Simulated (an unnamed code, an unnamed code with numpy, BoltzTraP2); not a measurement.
## What limits the mobility in CsH (invented, h-BN type)

Aim: how strongly do carriers in CsH (invented, h-BN type) couple to the lattice, and what mobility can be expected? The cell was relaxed beforehand at this level; its volume lies 19.2 % under that of the starting entry.

Calculated with the unnamed code; DFT LDA, scalar-relativistic, plane waves, PAW.

Most raw output is cut from this account.

## 1. The starting structure

The structure is hexagonal, space group P6_3/mmc (No. 194). Conventional cell: a = 5.093 Å, b = 5.093 Å, c = 6.080 Å, α = 90.00°, β = 90.00°, γ = 120.00°. Cs has 5 H at 2.94 to 3.04 Å nearest. Nearest to H lie 5 Cs at 2.94 to 3.04 Å. Farther neighbours are not listed.

As a file:

```cif
data_structure
_symmetry_space_group_name_H-M 'P 1'
_symmetry_Int_Tables_number 1
_cell_length_a 5.0931
_cell_length_b 5.0931
_cell_length_c 6.0802
_cell_angle_alpha 90.000
_cell_angle_beta 90.000
_cell_angle_gamma 120.000
_cell_volume 136.59
loop_
_atom_site_label
_atom_site_type_symbol
_atom_site_fract_x
_atom_site_fract_y
_atom_site_fract_z
_atom_site_occupancy
Cs1 Cs 0.33333 0.66667 0.25000 1
Cs2 Cs 0.66667 0.33333 0.75000 1
H3 H 0.66667 0.33333 0.25000 1
H4 H 0.33333 0.66667 0.75000 1
```

## 2. Tight relaxation

The runs that follow take small differences, which need a base closer to rest than an ordinary relaxation gives.

File input.yaml:

```yaml
crystal:
  lattice:
    - [5.093146403, -3.096e-07, 0.0]
    - [-2.5465729333, 4.410794325, 0.0]
    - [0.0, 0.0, 6.0802225475]
  atoms:
    - { symbol: Cs, position: [0.3333333333, 0.6666666667, 0.25] }
    - { symbol: Cs, position: [0.6666666667, 0.3333333333, 0.75] }
    - { symbol: H, position: [0.6666666667, 0.3333333333, 0.25] }
    - { symbol: H, position: [0.3333333333, 0.6666666667, 0.75] }
kpoints:
  mp_grid: { grid: [6, 6, 4] }
hamiltonian:
  xc: lda
scf:
  occupations: { method: fixed }
output:
  forces: true
  stress: true
  eigenvalues: true
relax:
  adjacent_minimum: "off"
  f_tol: 0.001
  max_steps: 60
  cell: { stress_tol: 0.01 }
```

Launch:

```console
dft run input.yaml --threads 2 --pin off --max-ram 5120MiB --backend cpu --events-out ev --progress --plain --runs-dir out
```

The job ended after 4.3 s (2 threads of Arm Neoverse V1, shared host; peak memory 0.37 GiB).

Little changed from the start: no atom moved by 0.005 Å and no cell edge by 0.1 %.

Numbers from this step:

| Quantity | Value |
| --- | --- |
| free energy | -11041.6511 eV |
| pressure | 0.003793 GPa |
| energy per atom | -2760.4128 eV |
| volume per atom | 34.17 Å³ |
| VBM k | 0.3333, 0.3333, -0.5 |
| CBM k | 0, 0.3333, 0.25 |
| gap on the ground-state mesh | 2.558 eV |
| direct gap on the ground-state mesh | 2.788 eV |

## 3. Curvature at the band edges

Central differences along 13 directions give the curvature at each extremum. Two step lengths are used, which the caption names.

File input.yaml:

```yaml
crystal:
  lattice:
    - [5.0945864297, -3.097e-07, 0.0]
    - [-2.5472929466, 4.4120414248, 0.0]
    - [0.0, 0.0, 6.0800395164]
  atoms:
    - { symbol: Cs, position: [0.3333333333, 0.6666666667, 0.25] }
    - { symbol: Cs, position: [0.6666666667, 0.3333333333, 0.75] }
    - { symbol: H, position: [0.6666666667, 0.3333333333, 0.25] }
    - { symbol: H, position: [0.3333333333, 0.6666666667, 0.75] }
kpoints:
  mp_grid: { grid: [6, 6, 4] }
hamiltonian:
  xc: lda
scf:
  occupations: { method: gaussian, width: 0.01 }
  n_extra_bands: 10
output:
  eigenvalues: true
  eigenstates:
    kpoints:
      - [0.0, 0.337599246, 0.364091684]
      - [0.006486629, 0.334355932, 0.364091684]
      - [0.0, 0.343216831, 0.364091684]
      - [0.0, 0.337599246, 0.371833031]
      - [0.004586739, 0.339278109, 0.364091684]
      - [0.00458674, 0.331333643, 0.364091684]
      - [0.004586739, 0.335305876, 0.369565643]
      - [0.004586739, 0.335305876, 0.358617726]
      [... 98 more points cut here ...]
checkpoint:
  read: start.run
  write: ck
  compress: false
  write_wavefunctions: false
  write_every: 100000
```

Wall time 6.4 s (2 threads); peak memory 0.39 GiB; 13 s of CPU time.

This step gave:

- gap: 2.544 eV
- least direct gap at the extrema: 2.878 eV

Principal masses from central differences at 0.008 and 0.03 1/Å; none where several bands meet, where no mass tensor could be fitted or where the gap at the point is too small for a parabola. Band extrema:

| band | point | k1 | k2 | k3 | valleys in the zone | degeneracy | E - E_VBM (eV) | direct gap there (eV) | m1 (m_e) | m2 (m_e) | m3 (m_e) | DOS mass of one valley (m_e) | conductivity mass (m_e) | non-parabolicity (1/eV) |
| --- | --- | --- | --- | --- | --- | --- | --- | --- | --- | --- | --- | --- | --- | --- |
| conduction | (0,0.34,0.36) | 0 | 0.3376 | 0.3641 | 12 | 1 | 2.544 | 2.878 | 0.804 | 2.24 | 6.82 | 2.31 | 1.63 | - |
| valence | H | 0.3333 | 0.3333 | -0.5 | 2 | 2 | 0 | 3.255 | - | - | - | - | - | - |

The refined gap is 2.544 eV, 14 meV under the value on the ground-state mesh, which misses an extremum. Spin–orbit coupling is left out, and with these heavy atoms it can move the edges and change the masses.

## 4. Deformation potentials

Levels of different cells share no zero. Differences between bands need none; single edges are taken against the potential at the nuclei and a deep semicore band.

This step: DFT LDA, scalar-relativistic, plane waves, PAW (unnamed code with numpy post-processing).

This step gave:

* conduction volume potential: 0.847 eV, from the deepest semicore band
* valence volume potential: -0.036 eV, from the deepest semicore band
* longitudinal constants: 12.7, 12.7, 28.8 GPa, along x, y and z of the run's Cartesian frame, ions relaxed
* modulus for uniform scaling (Voigt): 9.2 GPa
* bulk modulus: 9.1 GPa
* volume deformation potential of the gap: 0.883 eV, dE_gap/dlnV
* pressure coefficient of the gap: -85.8 meV/GPa

Central differences at +-0.005; hydro per unit volume strain; mean over a degenerate set; potential at the nuclei: smooth potential under a Gaussian of 0.2 Å, mean over atoms; neither reference gives absolute potentials. Deformation, by row:

| strain | band | point | kx (Å⁻¹) | ky (Å⁻¹) | kz (Å⁻¹) | dE/d(strain), from the electrostatic potential at the nuclei (eV) | the same from the deepest semicore band (eV) | lowest branch less the mean (eV) | highest branch less the mean (eV) |
| --- | --- | --- | --- | --- | --- | --- | --- | --- | --- |
| hydro | conduction | (0,0.34,0.36) | -0.416 | 0.24 | -0.376 | 0.945 | 0.847 | - | - |
| hydro | valence | H | -0.822 | 0 | -0.517 | 0.062 | -0.036 | 0 | 0 |
| xx | conduction | (0,0.34,0.36) | -0.416 | 0.24 | -0.376 | 0.233 | 0.245 | - | - |
| xx | conduction | (0,0.34,0.36) | 0 | -0.481 | -0.376 | 1.549 | 1.561 | - | - |
| xx | valence | H | -0.822 | 0 | -0.517 | 0.423 | 0.435 | 0 | 0 |
| zz | conduction | (0,0.34,0.36) | -0.416 | 0.24 | -0.376 | 1.495 | 1.178 | - | - |
| zz | valence | H | -0.822 | 0 | -0.517 | -0.658 | -0.974 | 0 | 0 |

One per cent more volume, by uniform scaling, moves the gap of 2.54 eV by +9 meV.

## 5. Zone-centre phonons and dielectric response

Polar scattering is set by the two dielectric constants and the longitudinal optical modes, which linear response at the zone centre gives.

This step: DFT LDA, scalar-relativistic, plane waves, PAW (unnamed code).

input.yaml, the sections that differ from step 3:

```yaml
scf:
  occupations: { method: fixed }
output:
  eigenvalues: true
phonons:
  method: dfpt
  dielectric: true
  rigid_motions: translations
# crystal, kpoints, hamiltonian: as in step 3
# checkpoint: removed
```

Run time: 55 s. Hardware: 2 threads; peak memory 0.74 GiB.

This step gave:

```
CBM k       : 0.3333, 0, -0.25
point group : 6/mmm
```

ε∞:

```
2.99 0.00 0.00
0.00 2.99 0.00
0.00 0.00 3.08
```

ε₀ (ions relaxed, fixed cell):

```
5.12 0.00 0.00
0.00 5.12 0.00
0.00 0.00 7.27
```

Born charge (rows field, columns displacement) (e), principal values of the symmetric part by kind of site:

| atom | atoms with these values | low | middle | high | mean |
| --- | --- | --- | --- | --- | --- |
| Cs1 | 2 | 0.96 | 0.96 | 1.12 | 1.01 |
| H3 | 2 | -1.12 | -0.96 | -0.96 | -1.01 |

In full for H3:

```
-0.96  0.00  0.00
 0.00 -0.96  0.00
 0.00  0.00 -1.12
```

Transverse modes. Lines of the infrared spectrum (strongest = 100):

| position (cm⁻¹) | label | IR intensity ((D/A)^2/amu), degenerate modes summed, relative |
| --- | --- | --- |
| 31 | E2g | 0.0 |
| 58 | B1g | 0.0 |
| 465 | A2u | 68 |
| 519 | B1g | 0.0 |
| 552 | E2g | 0.0 |
| 557 | E1u | 100 |

No LO-TO term; unit eigenvectors of the mass-weighted matrix. Modes at Γ, with each element's share of the kinetic energy:

| mode | frequency (cm⁻¹) | symmetry | Cs % | H % |
| --- | --- | --- | --- | --- |
| 1 | 0.0 | - | 99 | 1 |
| 2 | 0.0 | - | 99 | 1 |
| 3 | 0.0 | - | 99 | 1 |
| 4 | 30.9 | E2g | 99 | 1 |
| 5 | 30.9 | E2g | 99 | 1 |
| 6 | 58.5 | B1g | 100 | 0 |
| 7 | 464.7 | A2u | 1 | 99 |
| 8 | 518.7 | B1g | 0 | 100 |
| 9 | 551.6 | E2g | 1 | 99 |
| 10 | 551.6 | E2g | 1 | 99 |
| 11 | 556.7 | E1u | 1 | 99 |
| 12 | 556.7 | E1u | 1 | 99 |

Displacements in mode 4 (30.9 cm⁻¹), the largest set to 1:
```
Cs1  0.46  1.00  0.00
Cs2 -0.46 -1.00  0.00
H3   0.41  0.89  0.00
H4  -0.41 -0.89  0.00
```

Displacements in mode 11 (556.7 cm⁻¹), the largest set to 1:
```
Cs1  0.00 -0.01  0.00
Cs2  0.00 -0.01  0.00
H3   0.00  1.00  0.00
H4   0.00  1.00  0.00
```

The ions raise the dielectric constant from 3.02 to 5.84, as means over the axes. At Γ itself the modes leave out the LO-TO term; with it the longitudinal polar modes lie above their transverse partners.

## 6. Polaron and mobility models

The masses and dielectric data now enter closed formulas: Feynman's polaron for polar coupling.

This step: DFT LDA, scalar-relativistic, plane waves, PAW (unnamed code with numpy post-processing).

Numbers from this step:

| Item | Value |
| --- | --- |
| Fröhlich estimate of the gap shift | -476 meV, zero-point, weak-coupling estimate |

Isotropic Froehlich model, one effective LO mode; binding, v, w, mass and radius near 0 K, while the mobility takes v and w at 300 K. Polarons, by row:

| carrier | Froehlich alpha | alpha hw (meV) | Feynman binding energy (meV) | v | w | model mass v²/w² (band masses) | radius (Å) | Hellwarth mobility at 300 K (cm²/Vs) |
| --- | --- | --- | --- | --- | --- | --- | --- | --- |
| electron | 2.99 | 269 | 282 | 3.38 | 2.5 | 1.82 | 6.02 | 7.36 |
| hole | 2.3 | 207 | 214 | 3.25 | 2.62 | 1.54 | 9.08 | 15.9 |

Polar modes alone. Table of electron mobility, Hellwarth polaron by temperature:

| temperature (K) | electron mobility, Hellwarth polaron (cm²/Vs) |
| --- | --- |
| 100 | 3030 |
| 150 | 135 |
| 200 | 30.5 |
| 300 | 7.36 |
| 400 | 3.77 |
| 500 | 2.57 |
| 700 | 1.71 |

Polar modes alone. Hole mobility, Hellwarth polaron against temperature:

| temperature (K) | hole mobility, Hellwarth polaron (cm²/Vs) |
| --- | --- |
| 100 | 6500 |
| 150 | 290 |
| 200 | 65.5 |
| 300 | 15.9 |
| 400 | 8.14 |
| 500 | 5.54 |
| 700 | 3.63 |

Formulas: α = (e²/4πε₀ħ)(1/ε∞ − 1/ε₀)√(m/2ħω) with the density-of-states mass of one valley; Feynman's variational v and w at temperature (Ōsaka), with Hellwarth's mobility on the conductivity mass; acoustic rate ∝ D² kT g(E)/C; Brooks–Herring impurities; elastic rates added at each energy, and the polar term solved with its in-scattering on Rode's ladder of energies E ± ħω; hydrogenic level 13.6 eV · m/ε₀² on the conductivity mass.

The models took:

| Property | Result |
| --- | --- |
| masses from | DFT LDA, scalar-relativistic, plane waves, PAW  |
| coupling from | DFT LDA, scalar-relativistic, plane waves, PAW  |
| ε∞ | 3.018  |
| ε static | 5.839  |
| LO energy | 89.77 meV, effective (Hellwarth-Biaggio B) |
| longitudinal modulus | 18 GPa |
| potential reference | deepest semicore band  |
| electron DOS mass | 2.31 m_e, one valley and band |
| electron conductivity mass | 1.63 m_e |
| electron valleys or bands | 12  |
| hole DOS mass | 1.37 m_e, one valley and band |
| hole conductivity mass | 1.19 m_e |
| hole valleys or bands | 4  |

## 7. Results

```
electron polaron                   : α = 2.99, binding 282 meV, Hellwarth mobility (polar modes) 7.36 cm²/Vs at 300 K
hole polaron                       : α = 2.3, binding 214 meV, Hellwarth mobility (polar modes) 15.9 cm²/Vs at 300 K
Fröhlich estimate of the gap shift : -476 meV, zero-point, weak-coupling estimate
```

Both carriers couple with intermediate strength, and form large polarons of raised mass. No relaxation-time mobility is given for the electron: the model takes no shear part into its acoustic potential for this edge. No relaxation-time mobility is given for the hole: the acoustic potential that the model takes is near zero in the volume part and holds no shear part. The continuum model cannot tell whether a carrier traps itself on a few atoms, as holes do in many halides and oxides. The pressure coefficient in the table follows from the strain along each axis, since pressure strains this cell unevenly. The masses differ strongly by direction, which one averaged mobility hides. These are closed-form models on parabolic, isotropic bands, good for trends. They leave out intervalley, optical deformation and piezoelectric scattering, so where polar coupling is weak the mobilities can be several times too high, for holes up to ten times. Semilocal functionals usually give gaps that are too small, and light masses that are too light along with them. Spin–orbit coupling is left out, which can shift and split bands of the heavier elements. The structure was built on a prototype and is not known to exist; its stability against other structures was not tested. Below cubic symmetry pressure strains the axes unequally, so the pressure coefficient is built from the potentials along the axes and differs from −a/B.

[Launcher and loader lines and one remark on files are left out of these logs.]

[Logs are printed without paths, hosts, clocks, repeated set-up lines and the standing remarks that a program may print on its own settings, such as how far it seeks lower states.]

[Hosts, paths, dates, database ids (printed as entryN), source tags and the programs' standing remarks are cut or masked in the printed files.]
